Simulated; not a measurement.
# Quasiparticle gap of MoSSe/WS2 (heterobilayer), part 3 of 3

Wanted: the gap of MoSSe/WS2 (heterobilayer) with a many-body correction, and the time that it takes.

LDA, then G0W0 on it, plane waves, PAW. Known limits of the many-body steps: finite bands, screening cutoff and k mesh; no spin-orbit coupling in G0W0.

So far. Step 3 (The LDA band structure): Over mesh and path the gap is 0.876 eV, from k = Γ to k = (0.167, 0.167, 0.000). The least direct gap found is 1.578 eV, at k = (0.333, 0.333, 0.000). On the 9×9×1 mesh alone the same run gives 0.947 eV, so that mesh misses an edge of LDA: 0.947 − 0.876 = +0.071 eV. The program's warnings for this run: xc potential rough in thin density. Step 4 (G0W0 on the 9×9×1 mesh): Over 11 of 12 irreducible mesh points the G0W0 gap is 1.572 eV, from k = Γ to k = (0.111, 0.222, 0.000).

**5. Spin-orbit coupling in LDA**

This run has two-component orbitals with spin-orbit coupling.

This step: DFT, LDA with spin-orbit coupling, plane waves, PAW; PAW set soft_1.

input.yaml

```yaml
crystal:
  lattice:
    - [3.1550065893, 0.0, 0.0]
    - [-1.5775032947, 2.7323158554, 0.0]
    - [0.0, 0.0, 41.7]
  atoms:
    - { symbol: Mo, position: [0.3333333333, 0.6666666667, 0.4301214285] }
    - { symbol: S, position: [0.6666666667, 0.3333333333, 0.4668163373] }
    - { symbol: Se, position: [0.6666666667, 0.3333333333, 0.3893680195] }
    - { symbol: W, position: [0.0, 0.0, 0.5734614976] }
    - { symbol: S, position: [0.3333333333, 0.6666666667, 0.6106319805] }
    - { symbol: S, position: [0.3333333333, 0.6666666667, 0.5362741724] }
  periodic: [true, true, false]
kpoints:
  mp_grid: { grid: [9, 9, 1] }
  band_path:
    path:
      - [0.0, 0.0, 0.0]
      - [0.5, 0.0, 0.0]
      - [0.3333333333, 0.3333333333, 0.0]
      - [0.1666666667, 0.1666666667, 0.0]
    npoints: 1
hamiltonian:
  xc: lda
  pseudopotentials: { kind: paw_fr, paw: { folder: soft_1 }, xc_functional: pbe }
scf:
  occupations: { method: fermi_dirac, width: 0.02 }
  n_extra_bands: 12
magnetization:
  noncollinear: true
  spin_orbit: true
output:
  eigenvalues: true
  forces: true
  stress: true
```

Launch:

```
$ dft run input.yaml --threads 2 --pin off --max-ram 92160MiB --backend cuda --events-out ev --progress --plain --runs-dir out --devices 1 --max-vram 13GiB
```

Numbers of over 12 decimals in the logs are rounded to 6 here.

Log:

```text
[...]
GPUs: using 1 of 1 available (devices: 1).
[...]
non-collinear run that drives no moment, with spin-orbit: no starting moment large enough to seed its density (crystal.atoms[].spin), no starting occupations that ask for one, no magnetisation constraint and no magnetic field, so the semilocal B_xc is pinned to zero
[...]
GPU FFT provider: cuFFT
GPU libraries: cuBLAS 13.8.2, cuFFT 12.4.0, cuSOLVER 12.3.4
Crystal: 6 atoms, lattice volume = 359.474 Å³
Basis set: ecut = 420 eV, 6919 PW (Γ)
Bands: 74, of which v1, the nominal top of the filled ones, is band 62 counted from 1 (61 counted from 0)
Symmetry: 6 space group operations + 6 with time reversal
[...]
k-points: 12 of 81 (time reversal used)
Projection manifold: j_resolved (fully-relativistic pseudo-atomic orbitals)
[...]
GPU buffer pool allocated for 165888 grid points (all kernels)
[...]
SCF iter   1: F=—  HF=-22997.267011 eV  |F-HF|=—  |Δ(HF+E_count)|=         —  Δρ=3.50e-2  dr2=6.10e0  dr2_m=0.00e0 (ungated)  ethr=3.10e-3  |M|=0.00e0 ∫|m|=0.00e0 μB  |m|>n=0.0e0 m-floor=0.0e0 τ_xc=0.0e0  β_m=0.30  ⟨swp⟩=12.6  Hψ=6664  notcnv=0
[...]
spin=Noncollinear: Resta preconditioning applied to the charge; magnetization (m_x, m_y, m_z) channels mix plain (no charge-response kernel on spin).
[...]
Absolute magnetization: 0.0000 μB (∫|m|)
  site 0: m = (+0.0000, +0.0000, +0.0000) μB, |m| = 0.0000 μB  (R = 0.98 Å)
  site 1: m = (+0.0000, +0.0000, +0.0000) μB, |m| = 0.0000 μB  (R = 0.98 Å)
  site 2: m = (+0.0000, +0.0000, +0.0000) μB, |m| = 0.0000 μB  (R = 1.03 Å)
  site 3: m = (+0.0000, +0.0000, +0.0000) μB, |m| = 0.0000 μB  (R = 0.99 Å)
  site 4: m = (+0.0000, +0.0000, +0.0000) μB, |m| = 0.0000 μB  (R = 0.99 Å)
  site 5: m = (+0.0000, +0.0000, +0.0000) μB, |m| = 0.0000 μB  (R = 0.99 Å)
Free energy (F): -22995.564769 eV
[...]
Internal energy: -22995.564769 eV  (E = F + TS)
E sigma→0 (E₀):  -22995.564769 eV
Fermi energy:    -4.617785 eV
[...]
--- Forces (eV/Å), atoms counted from 1 ---
  atom   1  Mo     0.00000000    -0.00000000     0.00724085
  atom   2  S     -0.00000000     0.00000000     0.00011203
  atom   3  Se    -0.00000000     0.00000000    -0.00754934
  atom   4  W      0.00000000    -0.00000000    -0.00008846
  atom   5  S     -0.00000000     0.00000000     0.00170426
  atom   6  S      0.00000000     0.00000000    -0.00124389
  max |Σ_I F_I| component: 1.75e-4 eV/Å
--- 2D stress c σ (N/m, compression-positive) ---
       -0.013918       0.000000       0.000000
        0.000000      -0.013918       0.000000
        0.000000       0.000000       0.000000
  P = ½ c Tr σ = -0.0139 N/m
--- Band table (eV; the first three rows and the last of 12) ---
  k-point 0: bands = [... 58 lower, -6.0948, -6.0948, -5.0581, -5.0581, -2.8860, -2.8860, -2.8010, -2.8010, ... 8 higher]
  k-point 1: bands = [... 58 lower, -6.1302, -6.0841, -5.3704, -5.3628, -3.2091, -3.1967, -3.0471, -3.0359, ... 8 higher]
  k-point 2: bands = [... 58 lower, -6.4837, -6.4572, -6.1972, -6.1869, -3.9252, -3.8908, -3.3049, -3.2932, ... 8 higher]
  k-point 11: bands = [... 58 lower, -5.9555, -5.7977, -5.7902, -5.3710, -4.0247, -4.0115, -3.7851, -3.7546, ... 8 higher]
[key lines of the parts left out:]
SCF converged after 14 iterations
Magnetization: |M| = 0.0000 μB,  M = (+0.0000, +0.0000, +0.0000) μB
```

Elapsed: 12 s, on 1 × NVIDIA H100 80GB HBM3 (shared by 6 runs) with 2 threads of AMD EPYC 7R13 (Zen 3), shared host; peak memory 1.2 GiB.

Numbers from this step:

```
gap                             : 0.8556 eV
valence top at                  : Γ
conduction bottom at            : k = (0.167, 0.167, 0.000)
least direct gap                : 1.346 eV
cell height                     : 41.7 Å
thickness between outer atoms   : 9.227 Å
ionisation potential (top face) : 5.450 eV
electron affinity (top face)    : 4.594 eV
```

Over mesh and listed points the gap is 0.856 eV, from k = Γ to k = (0.167, 0.167, 0.000). The least direct gap found is 1.346 eV, at k = (0.333, 0.333, 0.000). On the 9×9×1 mesh alone the same run gives 0.921 eV, so that mesh misses an edge of LDA+SOC: 0.921 − 0.856 = +0.065 eV. LDA+SOC against LDA: 0.856 − 0.876 = −0.020 eV, with the same mesh, set of files (read in its fully relativistic form for the spin-orbit run) and cutoff, and both edges at the same k points. The spin-orbit run sees mesh and listed points alone, so its gap is an upper bound: the coupling can move an edge off these points, the more so as this crystal has no centre of inversion, and the change over the zone, its sign included where it is small, is not known.

**6. Side by side**

Each gap is the least one over the points named; times are wall times on shared hosts, not benchmarks. A G0W0 time includes the run's own self-consistent start. Runs with listed points see these and the mesh alone, so an edge that moves elsewhere is missed. Rows marked * are further runs, not shown as steps, whose inputs differ from the G0W0 step on the same start in the columns given; solver thresholds can differ too.

```csv
level,mesh,"files, cutoff","bands summed, screening",points,gap (eV),valence top,conduction bottom,least direct gap (eV),time
LDA,9×9×1,"soft_1 PAW, 420 eV",-,mesh and path,0.876,Γ,"(0.167, 0.167, 0.000)",1.578,7.7 s
LDA+SOC,9×9×1,"soft_1 PAW, 420 eV",-,mesh and listed points,0.856,Γ,"(0.167, 0.167, 0.000)",1.346,12 s
G0W0@LDA*,9×9×1,"soft_1 PAW, 420 eV","245, 41 eV",11 of 12 irreducible mesh points,1.524,Γ,"(0.111, 0.222, 0.000)",2.335,53 s
G0W0@LDA,9×9×1,"soft_1 PAW, 420 eV","561, 75 eV",11 of 12 irreducible mesh points,1.572,Γ,"(0.111, 0.222, 0.000)",2.304,1.8 min
```

**7. Outcome**

| Quantity | Value |
| --- | --- |
| LDA gap over mesh and path | 0.876 eV, from k = Γ to k = (0.167, 0.167, 0.000) |
| G0W0@LDA gap over 11 of 12 irreducible mesh points | 1.572 eV, from k = Γ to k = (0.111, 0.222, 0.000) |
| LDA+SOC gap over mesh and listed points | 0.856 eV |
| GW settings | 9×9×1 mesh, 530 empty bands, screening to 75 eV, PAW set soft_1 files |
| known limits | finite bands, screening cutoff and k mesh; no spin-orbit coupling in G0W0 |

What this shows: Over 11 of 12 irreducible mesh points the G0W0 gap is 1.572 eV, from k = Γ to k = (0.111, 0.222, 0.000). The LDA gap of this run on the mesh is 0.948 eV. The two states that bound the G0W0 gap lie that far apart at the start, so the correction of the gap is 1.572 − 0.948 = +0.624 eV. The valence state moves by −4.935 − (−5.073) = +0.138 eV and the conduction state by −3.363 − (−4.125) = +0.762 eV, on the run's own scale; with 245 bands the edge states move by +0.485 and +1.061 eV, so the split between the edges depends on the bands and cutoff. Over mesh and path, LDA puts the conduction bottom at k = (0.167, 0.167, 0.000), where no G0W0 correction was computed. The G0W0 gap over the whole zone is therefore not known from this run; at its settings it can only be equal to or under the 1.572 eV found, and no correction is carried over from another point. For the start itself the gap is 0.876 eV over mesh and path and 0.948 eV on the mesh of the G0W0 run. From 245 bands and 41 eV to 561 bands and 75 eV the gap moves by 1.572 − 1.524 = +0.048 eV; bands and screening cutoff rise together, so their parts are not told apart. Two runs can't test a law of convergence, so the limit is not known. LDA+SOC against LDA: 0.856 − 0.876 = −0.020 eV, with the same mesh, set of files (read in its fully relativistic form for the spin-orbit run) and cutoff, and both edges at the same k points. The spin-orbit run sees mesh and listed points alone, so its gap is an upper bound: the coupling can move an edge off these points, the more so as this crystal has no centre of inversion, and the change over the zone, its sign included where it is small, is not known. What spin-orbit coupling does to the G0W0 levels was not computed, so no sum with the G0W0 gap is formed. For the G0W0 step: the program's warnings for this run: eigensolver not converged; metallic iterate. For the further run with 245 bands on the 9×9×1 mesh, the program warns: metallic iterate. The G0W0 runs are scalar-relativistic. No pair of G0W0 runs that differ in the mesh alone is shown (9×9×1 is a supercell whose nearest images lie 28 Å apart), so the error from the mesh is not known here. G0W0 is shown with one set of atomic data (soft_1 PAW), so the error from the files is not known here.

[Paths, hosts, dates, memory and timing lines, banners, echoed tables and standing remarks are left out of the program output.]

[Logs are printed without paths, hosts, clocks, repeated set-up lines and the standing remarks that a program may print on its own settings, such as how far it seeks lower states.]

[Runs of the session that timed out or met a known fault of the program may be left out.]

[Cells called generated may have been cut or substituted from an entry of the Crystallography Open Database or the Materials Project.]

[Hosts, paths, dates, database ids (printed as entryN), source tags and the programs' standing remarks are cut or masked in the printed files.]
